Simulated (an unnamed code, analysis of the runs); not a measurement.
# Scatterers in a linear Hf chain

Which defect blocks the current most, and in which spin?

Main program and level: unnamed code; DFT PBE, plane waves, PAW; relaxation of a chain's period, in the first sound run; inputs show where later runs differ.

This is a report of a sequence of runs, with most program output left out.

## Step 1: Starting point

The cell holds 1 atom: 1 Hf. Cell: a = 7.500 Å, b = 7.500 Å, c = 3.255 Å, α = 90.0°, β = 90.0°, γ = 90.0°. Vacuum lies along a and b. The structure's axis is c.

## Step 2: Relaxation of atoms and period

Band widths follow the bond lengths, so the chain is relaxed first. The atoms and the third cell vector are free; the box across stays fixed as vacuum. Moments are seeded so that a magnetic state can form if it lies lower. A Fermi-Dirac smearing is set since the result may be a metal. The pressure printed is a third of the stress's trace over the whole box, vacuum included; only the stress along the axis is relaxed.

The input, input.yaml:

```yaml
crystal:
  lattice:
    - [7.5, 0.0, 0.0]
    - [0.0, 7.5, 0.0]
    - [0.0, 0.0, 3.255]
  atoms:
    - { symbol: Hf, position: [0.5, 0.5, 0.0], spin: 1.0 }
magnetization:
  spin_polarized: true
kpoints:
  mp_grid: { grid: [1, 1, 25] }
scf:
  occupations: { method: fermi_dirac, width: 0.05 }
hamiltonian:
  xc: pbe
relax:
  cell: { fix: [a, b, alpha, beta, gamma] }
  max_steps: 60
```

Launch:

```console
$ dft run input.yaml --threads 4 --pin off --max-ram 8192MiB --backend cpu --events-out ev --progress --plain --runs-dir out
```

The job ended after 8.8 s (4 threads of AMD EPYC 9R45, shared host; peak memory 0.54 GiB).

Relaxation path:

| step | energy less that of the first step (eV) | largest force component (eV/Å) | pressure (GPa) | volume (Å³) |
| --- | --- | --- | --- | --- |
| 1 | 0.0000 | 0.0000 | -1.20 | 183.09 |
| 2 | -0.1424 | 0.0000 | -0.91 | 174.23 |
| 3 | -0.3906 | 0.0000 | -1.54 | 165.31 |
| 4 | -0.5873 | 0.0000 | -1.16 | 156.38 |
| 5 | -0.6731 | 0.0000 | -0.37 | 147.45 |
| 6 | -0.6745 | 0.0000 | -0.23 | 146.11 |
| 7 | -0.6745 | 0.0000 | -0.25 | 146.26 |
| 8* | -0.6737 | 0.0000 | -0.25 | 146.26 |

Relaxation steps marked * repeat the geometry before them on a plane-wave basis chosen anew for their cell, so energy and pressure can jump there.

| cell as run | before | after | change |
| --- | --- | --- | --- |
| c (Å) | 3.255 | 2.600 | -20.1 % |

Final coordinates:

```xyz
1
Lattice="7.5000 0.0000 0.0000 0.0000 7.5000 0.0000 0.0000 0.0000 2.6002" Properties=species:S:1:pos:R:3
Hf    3.7500    3.7500    0.0000
```

This step gave:

* energy at zero smearing: -15717.1660 eV
* total moment: 0.1685 μB
* absolute moment: 0.1694 μB
* cell length along the wire: 2.600 Å

The cell's length comes to 2.600 Å with an absolute moment of 0.17 μB a cell. That is -20 % against the start, more than a small adjustment.

The cell shrank by 20.1 % in its periodic edges.

## Step 3: The perfect wire

This step: DFT PBE, plane waves, PAW; channels and complex bands of a perfect chain (unnamed code).

At the relaxed period the Bloch states of the perfect chain are found at each energy: those that move forward count the open channels, and those that decay describe how a disturbance dies away inside the wire itself. An energy step of 0.035 eV is under the 0.039 eV that the program asks for its thermal average at 300 K.

input.yaml, the sections that differ from step 2:

```yaml
crystal:
  lattice:
    - [7.5, 0.0, 0.0]
    - [0.0, 7.5, 0.0]
    - [0.0, 0.0, 2.6002425072]
  atoms:
    - { symbol: Hf, position: [0.5, 0.5, 0.0], spin: 0.06 }
kpoints:
  mp_grid: { grid: [1, 1, 31] }
output:
  transmission:
    e_range: [-2, 2]
    de: 0.035
    kmesh: [1, 1]
    reduced_basis: true
    leads: [[0, 0]]
# magnetization, scf, hamiltonian: as in step 2
# relax: removed
```

The job ended after 14 s (4 threads; peak memory 0.64 GiB; 48 s of CPU time).

Numbers from this step:

```yaml
energy_at_zero_smearing: -15717.1676 eV
total_moment: 0.2151 μB
absolute_moment: 0.2160 μB
channels_at_the_energy_nearest_the_fermi_level_spin_up: 5
channels_at_the_energy_nearest_the_fermi_level_spin_down: 4
conductance_of_the_lead_as_this_run_defines_it: 4.487 G₀
band_gap: 0 eV
```

Table of open channels of the lead by energy, zero at the Fermi level:

| energy (eV) | spin up | spin down |
| --- | --- | --- |
| -2.00 | 1 | 1 |
| -1.90 | 1 | 1 |
| -1.79 | 1 | 1 |
| -1.69 | 1 | 1 |
| -1.58 | 1 | 1 |
| -1.48 | 1 | 1 |
| -1.37 | 3 | 1 |
| -1.23 | 3 | 3 |
| -1.12 | 3 | 3 |
| -1.02 | 4 | 3 |
| -0.92 | 4 | 4 |
| -0.81 | 4 | 4 |
| -0.70 | 4 | 4 |
| -0.60 | 4 | 4 |
| -0.49 | 4 | 4 |
| -0.39 | 4 | 4 |
| -0.28 | 4 | 4 |
| -0.18 | 4 | 4 |
| -0.07 | 5 | 4 |
| -0.01 | 5 | 4 |
| 0.07 | 5 | 4 |
| 0.17 | 6 | 5 |
| 0.28 | 6 | 6 |
| 0.38 | 6 | 6 |
| 0.48 | 6 | 6 |
| 0.59 | 6 | 6 |
| 0.69 | 6 | 6 |
| 0.80 | 6 | 6 |
| 0.91 | 6 | 6 |
| 1.01 | 6 | 6 |
| 1.11 | 4 | 6 |
| 1.22 | 4 | 6 |
| 1.36 | 4 | 4 |
| 1.47 | 4 | 4 |
| 1.57 | 3 | 4 |
| 1.68 | 3 | 4 |
| 1.78 | 3 | 3 |
| 1.89 | 3 | 3 |
| 1.99 | 3 | 3 |

Spin up; the slowest values at each energy, most degenerate partners merged, listed up to 1.5 1/Å. The Im kz of the slowest decaying states by energy, zero at the Fermi level:

| energy (eV) | decay 1 (Å⁻¹) | decay 2 (Å⁻¹) | decay 3 (Å⁻¹) | decay 4 (Å⁻¹) |
| --- | --- | --- | --- | --- |
| -2.000 | 0.320 | 0.386 | 0.792 | 0.846 |
| -1.790 | 0.253 | 0.335 | 0.750 | 0.806 |
| -1.615 | 0.178 | 0.288 | 0.713 | 0.772 |
| -1.405 | 0.223 | 0.665 | 0.728 | 0.995 |
| -1.195 | 0.133 | 0.613 | 0.680 | 0.964 |
| -0.985 | 0.555 | 0.628 | 0.932 | 1.05 |
| -0.810 | 0.500 | 0.580 | 0.904 | 1.03 |
| -0.600 | 0.424 | 0.515 | 0.869 | 1.00 |
| -0.390 | 0.328 | 0.439 | 0.832 | 0.976 |
| -0.215 | 0.215 | 0.362 | 0.800 | 0.952 |
| -0.005 | 0.235 | 0.758 | 0.922 | 1.14 |
| 0.205 | 0.712 | 0.891 | 1.11 | 1.25 |
| 0.415 | 0.660 | 0.859 | 1.09 | 1.23 |
| 0.590 | 0.611 | 0.832 | 1.06 | 1.21 |
| 0.800 | 0.538 | 0.797 | 1.03 | 1.18 |
| 1.010 | 0.431 | 0.761 | 1.01 | 1.16 |
| 1.185 | 0.267 | 0.729 | 0.981 | 1.14 |
| 1.395 | 0.327 | 0.689 | 0.950 | 1.11 |
| 1.605 | 0.0631 | 0.352 | 0.647 | 0.918 |
| 1.815 | 0.106 | 0.363 | 0.601 | 0.884 |

Spin down; the slowest values at each energy, most degenerate partners merged, listed up to 1.5 1/Å. Table of Im kz of the slowest decaying states by energy, zero at the Fermi level:

| energy (eV) | decay 1 (Å⁻¹) | decay 2 (Å⁻¹) | decay 3 (Å⁻¹) | decay 4 (Å⁻¹) |
| --- | --- | --- | --- | --- |
| -2.0000 | 0.341 | 0.415 | 0.832 | 0.856 |
| -1.7550 | 0.269 | 0.358 | 0.787 | 0.811 |
| -1.5100 | 0.165 | 0.293 | 0.737 | 0.763 |
| -1.2650 | 0.214 | 0.684 | 0.710 | 0.990 |
| -0.9850 | 0.0536 | 0.616 | 0.643 | 0.949 |
| -0.7400 | 0.548 | 0.577 | 0.910 | 1.03 |
| -0.4950 | 0.469 | 0.500 | 0.870 | 0.997 |
| -0.2500 | 0.370 | 0.407 | 0.827 | 0.964 |
| -0.0050 | 0.228 | 0.280 | 0.780 | 0.930 |
| 0.2400 | 0.729 | 0.894 | 1.12 | 1.25 |
| 0.4850 | 0.671 | 0.857 | 1.09 | 1.23 |
| 0.7650 | 0.592 | 0.812 | 1.05 | 1.20 |
| 1.0100 | 0.498 | 0.770 | 1.02 | 1.17 |
| 1.2550 | 0.231 | 0.726 | 0.985 | 1.14 |
| 1.5000 | 0.324 | 0.679 | 0.949 | 1.11 |
| 1.7450 | 0.0473 | 0.352 | 0.629 | 0.911 |

By hand: the program gives 6.1811 × 10^14 S/m² over the cell's cross-section of 56.25 Å² = 5.625 × 10^-19 m², so one cell conducts 3.477 × 10^-4 S. Divided by G0 = 2e²/h = 7.748 × 10^-5 S this is 4.49 G0, a resistance of 2.88 kΩ.

At the computed energy nearest the Fermi level there are 5 spin-up and 4 spin-down channels, and the thermal average gives 4.49 G₀.

## Step 4: Transmission, 12 atoms

This step: DFT PBE, plane waves, PAW; transmission of a junction in a chain (unnamed code).

System of this step: linear Hf chain, one atom moved sideways, not relaxed. The cell holds 12 atoms: 12 Hf. Its edges and angles: a = 7.500 Å, b = 7.500 Å, c = 31.203 Å, α = 90.0°, β = 90.0°, γ = 90.0°. Regions: held atoms, 8 atoms (8 Hf); free atoms, 4 atoms (4 Hf). Vacuum lies along a and b. The structure's axis is c.

The cell is now read as a scatterer between two semi-infinite leads, named by two sites one period apart. The scattering states in its self-consistent potential are matched to the leads' states at each energy. One point across is taken, as for a wire in vacuum.

The input, input.yaml:

```yaml
crystal:
  lattice:
    - [7.5, 0.0, 0.0]
    - [0.0, 7.5, 0.0]
    - [0.0, 0.0, 31.2029100866]
  atoms:
    - { symbol: Hf, position: [0.5, 0.5, 0.0], spin: 0.06 }
    - { symbol: Hf, position: [0.5, 0.5, 0.083333333], spin: 0.06 }
    - { symbol: Hf, position: [0.5, 0.5, 0.166666667], spin: 0.06 }
    - { symbol: Hf, position: [0.5, 0.5, 0.25], spin: 0.06 }
    - { symbol: Hf, position: [0.5, 0.5, 0.333333333], spin: 0.06 }
    - { symbol: Hf, position: [0.5, 0.5, 0.416666667], spin: 0.06 }
    - { symbol: Hf, position: [0.66, 0.5, 0.5], spin: 0.06 }
    - { symbol: Hf, position: [0.5, 0.5, 0.583333333], spin: 0.06 }
    - { symbol: Hf, position: [0.5, 0.5, 0.666666667], spin: 0.06 }
    - { symbol: Hf, position: [0.5, 0.5, 0.75], spin: 0.06 }
    - { symbol: Hf, position: [0.5, 0.5, 0.833333333], spin: 0.06 }
    - { symbol: Hf, position: [0.5, 0.5, 0.916666667], spin: 0.06 }
magnetization:
  spin_polarized: true
kpoints:
  mp_grid: { grid: [1, 1, 4] }
scf:
  occupations: { method: fermi_dirac, width: 0.05 }
hamiltonian:
  xc: pbe
output:
  transmission:
    e_range: [-2, 2]
    de: 0.035
    kmesh: [1, 1]
    reduced_basis: true
    leads: [[11, 0]]
  dos: { projected: true, e_range: [-4, 3] }
  write_potential: true
  write_density: true
  volumetric_format: npy
  elf: true
```

Run time: 2.8 min. Hardware: 4 threads; peak memory 5.5 GiB.

Numbers from this step:

- energy at zero smearing: -188605.8314 eV
- total moment: 3.430 μB
- absolute moment: 4.740 μB
- transmission at the energy nearest the Fermi level, spin up: 2.891
- transmission at the energy nearest the Fermi level, spin down: 2.159
- step of the lead's Hamiltonian: 85.9 meV
- conductance of the junction: 2.531 G₀

Table of transmission by energy, zero at the Fermi level:

| energy (eV) | spin up | spin down |
| --- | --- | --- |
| -2.000 | 0.968 | 0.914 |
| -1.895 | 0.988 | 0.927 |
| -1.790 | 0.999 | 0.946 |
| -1.685 | 0.998 | 0.968 |
| -1.615 | 0.993 | 0.981 |
| -1.510 | 0.983 | 0.995 |
| -1.405 | 1.01 | 1.000 |
| -1.300 | 1.03 | 1.01 |
| -1.195 | 1.10 | 1.04 |
| -1.090 | 1.29 | 1.06 |
| -0.985 | 1.84 | 1.08 |
| -0.915 | 2.08 | 1.11 |
| -0.810 | 2.59 | 1.19 |
| -0.705 | 3.22 | 1.30 |
| -0.600 | 3.69 | 1.43 |
| -0.565 | 3.73 | 1.47 |
| -0.495 | 3.68 | 1.55 |
| -0.390 | 3.49 | 1.66 |
| -0.285 | 3.33 | 1.77 |
| -0.215 | 3.17 | 1.84 |
| -0.110 | 2.77 | 1.97 |
| -0.005 | 2.89 | 2.16 |
| 0.100 | 3.15 | 2.48 |
| 0.205 | 3.69 | 3.53 |
| 0.310 | 3.97 | 3.73 |
| 0.415 | 4.12 | 3.87 |
| 0.485 | 4.11 | 3.97 |
| 0.590 | 3.82 | 4.11 |
| 0.660 | 4.24 | 4.21 |
| 0.695 | 4.00 | 4.18 |
| 0.800 | 3.85 | 4.26 |
| 0.905 | 3.51 | 4.30 |
| 1.010 | 3.38 | 4.22 |
| 1.115 | 3.21 | 4.05 |
| 1.185 | 2.99 | 3.97 |
| 1.290 | 2.79 | 2.82 |
| 1.395 | 2.07 | 2.67 |
| 1.500 | 1.62 | 2.55 |
| 1.605 | 1.42 | 2.54 |
| 1.710 | 1.31 | 2.70 |
| 1.815 | 1.27 | 2.89 |
| 1.885 | 0.845 | 2.54 |

Open channels of the lead against energy, zero at the Fermi level:

| energy (eV) | spin up | spin down |
| --- | --- | --- |
| -2.00 | 1 | 1 |
| -1.90 | 1 | 1 |
| -1.79 | 1 | 1 |
| -1.69 | 1 | 1 |
| -1.58 | 1 | 1 |
| -1.48 | 1 | 1 |
| -1.37 | 3 | 2 |
| -1.23 | 3 | 3 |
| -1.12 | 3 | 3 |
| -1.02 | 4 | 3 |
| -0.92 | 4 | 4 |
| -0.81 | 4 | 4 |
| -0.70 | 4 | 4 |
| -0.60 | 4 | 4 |
| -0.49 | 4 | 4 |
| -0.39 | 4 | 4 |
| -0.28 | 4 | 4 |
| -0.18 | 4 | 4 |
| -0.07 | 4 | 4 |
| -0.01 | 5 | 4 |
| 0.07 | 5 | 4 |
| 0.17 | 5 | 5 |
| 0.28 | 6 | 6 |
| 0.38 | 6 | 6 |
| 0.48 | 6 | 6 |
| 0.59 | 6 | 6 |
| 0.69 | 6 | 6 |
| 0.80 | 6 | 6 |
| 0.91 | 6 | 6 |
| 1.01 | 6 | 6 |
| 1.11 | 6 | 6 |
| 1.22 | 4 | 4 |
| 1.36 | 4 | 4 |
| 1.47 | 4 | 4 |
| 1.57 | 3 | 4 |
| 1.68 | 3 | 3 |
| 1.78 | 3 | 3 |
| 1.89 | 3 | 3 |
| 1.99 | 3 | 3 |

Projected DOS an atom over height of the atomic layer and energy from the Fermi level. Layers: Hf Hf Hf Hf Hf Hf Hf Hf Hf Hf Hf Hf (hydrogen named only where alone); broadened by a Gaussian of 0.15 eV, since few k-points sample the long cell.

Ten even steps from '_' (0.22 states/eV) to '@' (3.89 states/eV), each cell a mean:
```
==------::--==--::------
++****++++**@@**++++****
****####**%%@@%%**####**
%%########@@%%@@########
@@@@##@@@@%%%%%%@@@@##@@
%%@@%%@@####%%####@@%%@@
====++==--++**++--==++==
==--------++**++--------
--====--++******++--====
++++==++##++==++##++==++
++++++****--::--****++++
====++==--..__..--==++==
........__________......
________________________
________________________
________________________
________________________
________________________
________________________
________________________
__......................
........__________......
```
Columns: height of the atomic layer (Å) from 0 to 28.6; rows upwards: energy from the Fermi level (eV) from -3.98 to 1.47.

Site moment by atom:

| atom | site moment (μB) |
| --- | --- |
| Hf1 | -0.005 |
| Hf2 | 0.131 |
| Hf3 | 0.037 |
| Hf4 | 0.079 |
| Hf5 | -0.016 |
| Hf6 | 0.116 |
| Hf7 | 0.724 |
| Hf8 | 0.116 |
| Hf9 | -0.016 |
| Hf10 | 0.079 |
| Hf11 | 0.037 |
| Hf12 | 0.131 |

Spin density in the ca plane at fractional y = 0.500, with atoms of Hf within 0.2 Å of it.

Ten even steps from '0' (-0.02 e/Å³) to '9' (0.12 e/Å³), each cell a mean:
```
11111111111111111111111111111111111111111111
11111111111111111111111111111111111111111111
22211111111111111111111111111111111111111111
33322222111111111111111111111111111111111111
67653322222111111111111111111111111111111111
87885433322211111111111111111222211112211112
97897433332212211112222111111232222222221122
75686433332112210122223211111343222233321123
65665420122111220011223221111222222233321112
45444432234200011000122211222211222223321001
33333322233100111101111221222211222223321101
22222222431000112222212321122431222343221112
22222222321000001222222221122332222233221122
11111112211000011122222211122222222222211112
11111111111111111111111111112221111111111111
11111111111111111111111111111111111111111111
11111111111111111111111111111111111111111111
11111111111111111111111111111111111111111111
11111111111111111111111111111111111111111111
11111111111111111111111111111111111111111111
```
Columns run along c (16.0 Å, from fractional 0.49 to 1.00 of the cell), rows up along a (7.5 Å). Atoms in or near the plane, at fractional coordinates: Hf at (0.50, 0.66), Hf at (0.58, 0.50), Hf at (0.67, 0.50), Hf at (0.75, 0.50), Hf at (0.83, 0.50), Hf at (0.92, 0.50).

ELF in the ca plane at fractional y = 0.500, with atoms of Hf within 0.2 Å of it. It is the smooth field of the valence electrons, not physical close to the nuclei.

Ten even steps from '0' (0.01) to '9' (0.84), each cell a mean:
```
23221111100000000000000000000000000000000000
22222222211000000000000000000000000001000000
11122344322221100112111112221111222111122211
22212455433443211234321124442112444222245431
67632466434675211367531236653113565322357642
99963465324686201367621136763113676311257741
99973442212574211257421125752112575211246521
99963334543453455345345543534554354355435435
57633348996334899733479973347997433799843369
22234359998325999832489984248998424899952379
32355359997325899833489984248998433799953379
54465237875343688534368853435886343588634357
44454212332453222246422224642222464222236522
33343210113675200267521126763102576311257631
22222111135675211367631136764113676421367641
11111111235654211245432235653212455322356532
00000001223332111123221123332111233211233321
00000000011111000011111111111111111111111111
00000000000000000000000000000000000000000000
11110000000000000000000000000000000000000000
```
Columns run along c (16.0 Å, from fractional 0.49 to 1.00 of the cell), rows up along a (7.5 Å). Atoms in or near the plane, at fractional coordinates: Hf at (0.50, 0.66), Hf at (0.58, 0.50), Hf at (0.67, 0.50), Hf at (0.75, 0.50), Hf at (0.83, 0.50), Hf at (0.92, 0.50).

Electrostatic potential energy in the ca plane at fractional y = 0.500, with atoms of Hf within 0.2 Å of it. With pseudopotentials it is smooth inside the atoms' cores, unlike the true potential.

Values in eV, 11 rows by 16 columns, each cell a mean:
```
  2   3   4   4   4   4   4   4   4   4   4   4   4   4   4   4
 -3   0   3   4   4   4   4   4   4   4   4   4   4   4   4   4
-28 -10   2   3   3   2   3   3   2   3   2   2   3   2   3   2
-38 -21  -2  -5   1  -5  -2  -1  -6   0  -4  -3   0  -6   0  -3
-33 -13 -20 -31  -7 -32 -19 -15 -34  -8 -28 -24 -11 -35 -11 -23
 -4  -2 -28 -36 -13 -37 -26 -23 -38 -14 -35 -31 -18 -38 -18 -31
  3   2 -15 -23  -4 -24 -13 -10 -26  -5 -21 -17  -7 -27  -7 -17
  4   3  -1  -2   2  -2   0   1  -2   2  -1  -1   1  -2   1   0
  4   4   3   3   3   3   3   3   3   3   3   3   3   3   3   3
  4   4   3   4   4   4   4   4   4   4   4   4   4   4   4   4
  3   3   4   4   4   4   4   4   4   4   4   4   4   4   4   4
```
Columns run along c (16.0 Å, from fractional 0.49 to 1.00 of the cell; values clipped at the 3rd and 97th percentile), rows up along a (7.5 Å). Atoms in or near the plane, at fractional coordinates: Hf at (0.50, 0.66), Hf at (0.58, 0.50), Hf at (0.67, 0.50), Hf at (0.75, 0.50), Hf at (0.83, 0.50), Hf at (0.92, 0.50).

By hand: the program gives 3.4860 × 10^14 S/m² over the cell's cross-section of 56.25 Å² = 5.625 × 10^-19 m², so one cell conducts 1.961 × 10^-4 S. Divided by G0 = 2e²/h = 7.748 × 10^-5 S this is 2.53 G0, a resistance of 5.10 kΩ.

The conductance is 2.53 G₀, with 5 spin-up and 4 spin-down channels open in the lead. The lead's Hamiltonian steps by 85.9 meV, which the program calls too much for a lead. The largest term of the program's error estimate is 15 %.

## Step 5: Landauer integrals

This step: Landauer integrals over the computed T(E), interpolated linearly between its energies (analysis of the runs above).

Conductance and thermopower are moments of T(E) over the thermal window; sliding the window along E stands for a gate that leaves T(E) rigid.

This step gave:

| Property | Result |
| --- | --- |
| conductance at 300 K, interpolated from T(E) | 2.532 G₀ |
| thermopower at 300 K | -6.606 μV/K |
| Lorenz number over L0 | 1.020 |
| spin polarisation of the transmission | 14.25 % |

T(E) held rigid; rough near sharp steps of T(E). Conductance at 300 K against shift of the leads' level:

| shift of the leads' level (eV) | conductance at 300 K (G₀) |
| --- | --- |
| -1.65 | 0.985 |
| -1.55 | 0.988 |
| -1.45 | 0.994 |
| -1.40 | 1.00 |
| -1.30 | 1.02 |
| -1.20 | 1.07 |
| -1.10 | 1.18 |
| -1.05 | 1.28 |
| -0.95 | 1.53 |
| -0.85 | 1.78 |
| -0.75 | 2.10 |
| -0.65 | 2.42 |
| -0.60 | 2.53 |
| -0.50 | 2.59 |
| -0.40 | 2.57 |
| -0.30 | 2.55 |
| -0.20 | 2.48 |
| -0.15 | 2.43 |
| -0.05 | 2.43 |
| 0.05 | 2.66 |
| 0.15 | 3.15 |
| 0.20 | 3.48 |
| 0.30 | 3.82 |
| 0.40 | 3.97 |
| 0.50 | 4.04 |
| 0.60 | 4.08 |
| 0.65 | 4.13 |
| 0.75 | 4.06 |
| 0.85 | 3.98 |
| 0.95 | 3.86 |
| 1.05 | 3.74 |
| 1.10 | 3.65 |
| 1.20 | 3.24 |
| 1.30 | 2.76 |
| 1.40 | 2.37 |
| 1.45 | 2.21 |
| 1.55 | 2.03 |
| 1.65 | 1.99 |

T(E) held rigid; rough near sharp steps of T(E). Thermopower at 300 K against shift of the leads' level:

| shift of the leads' level (eV) | thermopower at 300 K (μV/K) |
| --- | --- |
| -1.6 | -0.281 |
| -1.4 | -1.31 |
| -1.2 | -5.01 |
| -1.0 | -12.5 |
| -0.8 | -12.2 |
| -0.6 | -4.72 |
| -0.4 | 0.280 |
| -0.2 | 2.74 |
| 0.0 | -6.61 |
| 0.2 | -11.7 |
| 0.4 | -1.97 |
| 0.6 | -1.45 |
| 0.8 | 1.43 |
| 1.0 | 2.19 |
| 1.2 | 13.3 |
| 1.4 | 10.9 |
| 1.6 | 1.77 |

The two levels move by half the bias each and T(E) is held rigid. The current from the zero-bias T(E) by bias:

| bias (V) | current from the zero-bias T(E) (μA) |
| --- | --- |
| 0.000 | 0 |
| 0.100 | 19.7 |
| 0.200 | 39.6 |
| 0.300 | 60.6 |
| 0.400 | 83.0 |
| 0.500 | 107 |
| 0.600 | 131 |
| 0.700 | 156 |
| 0.800 | 181 |
| 0.900 | 207 |
| 1.000 | 232 |
| 1.100 | 258 |
| 1.200 | 284 |
| 1.300 | 309 |
| 1.400 | 334 |
| 1.500 | 358 |
| 1.600 | 382 |
| 1.700 | 405 |
| 1.800 | 427 |
| 1.900 | 448 |
| 2.000 | 468 |

By hand, Mott's formula: S = −(π²k²T/3e) d ln T/dE, and π²k²T/3e = 7.33 μV/K × eV at 300 K. The computed T is 4.62 at -0.075 eV and 5.34 at +0.065 eV (both spins added), so d ln T/dE ≈ 1.05 per eV and S ≈ -7.66 μV/K, against -6.61 from the integrals.

The thermopower is -6.61 μV/K. The Lorenz ratio is 1.02, where the Wiedemann-Franz law gives 1. Moving the level by up to 0.1 eV either way gives -12 to 0.11 μV/K.

[end of part 1 of 2]

[Logs are printed without paths, hosts, clocks, repeated set-up lines and the standing remarks that a program may print on its own settings, such as how far it seeks lower states.]

[Hosts, paths, dates, database ids (printed as entryN), source tags and the programs' standing remarks are cut or masked in the printed files.]
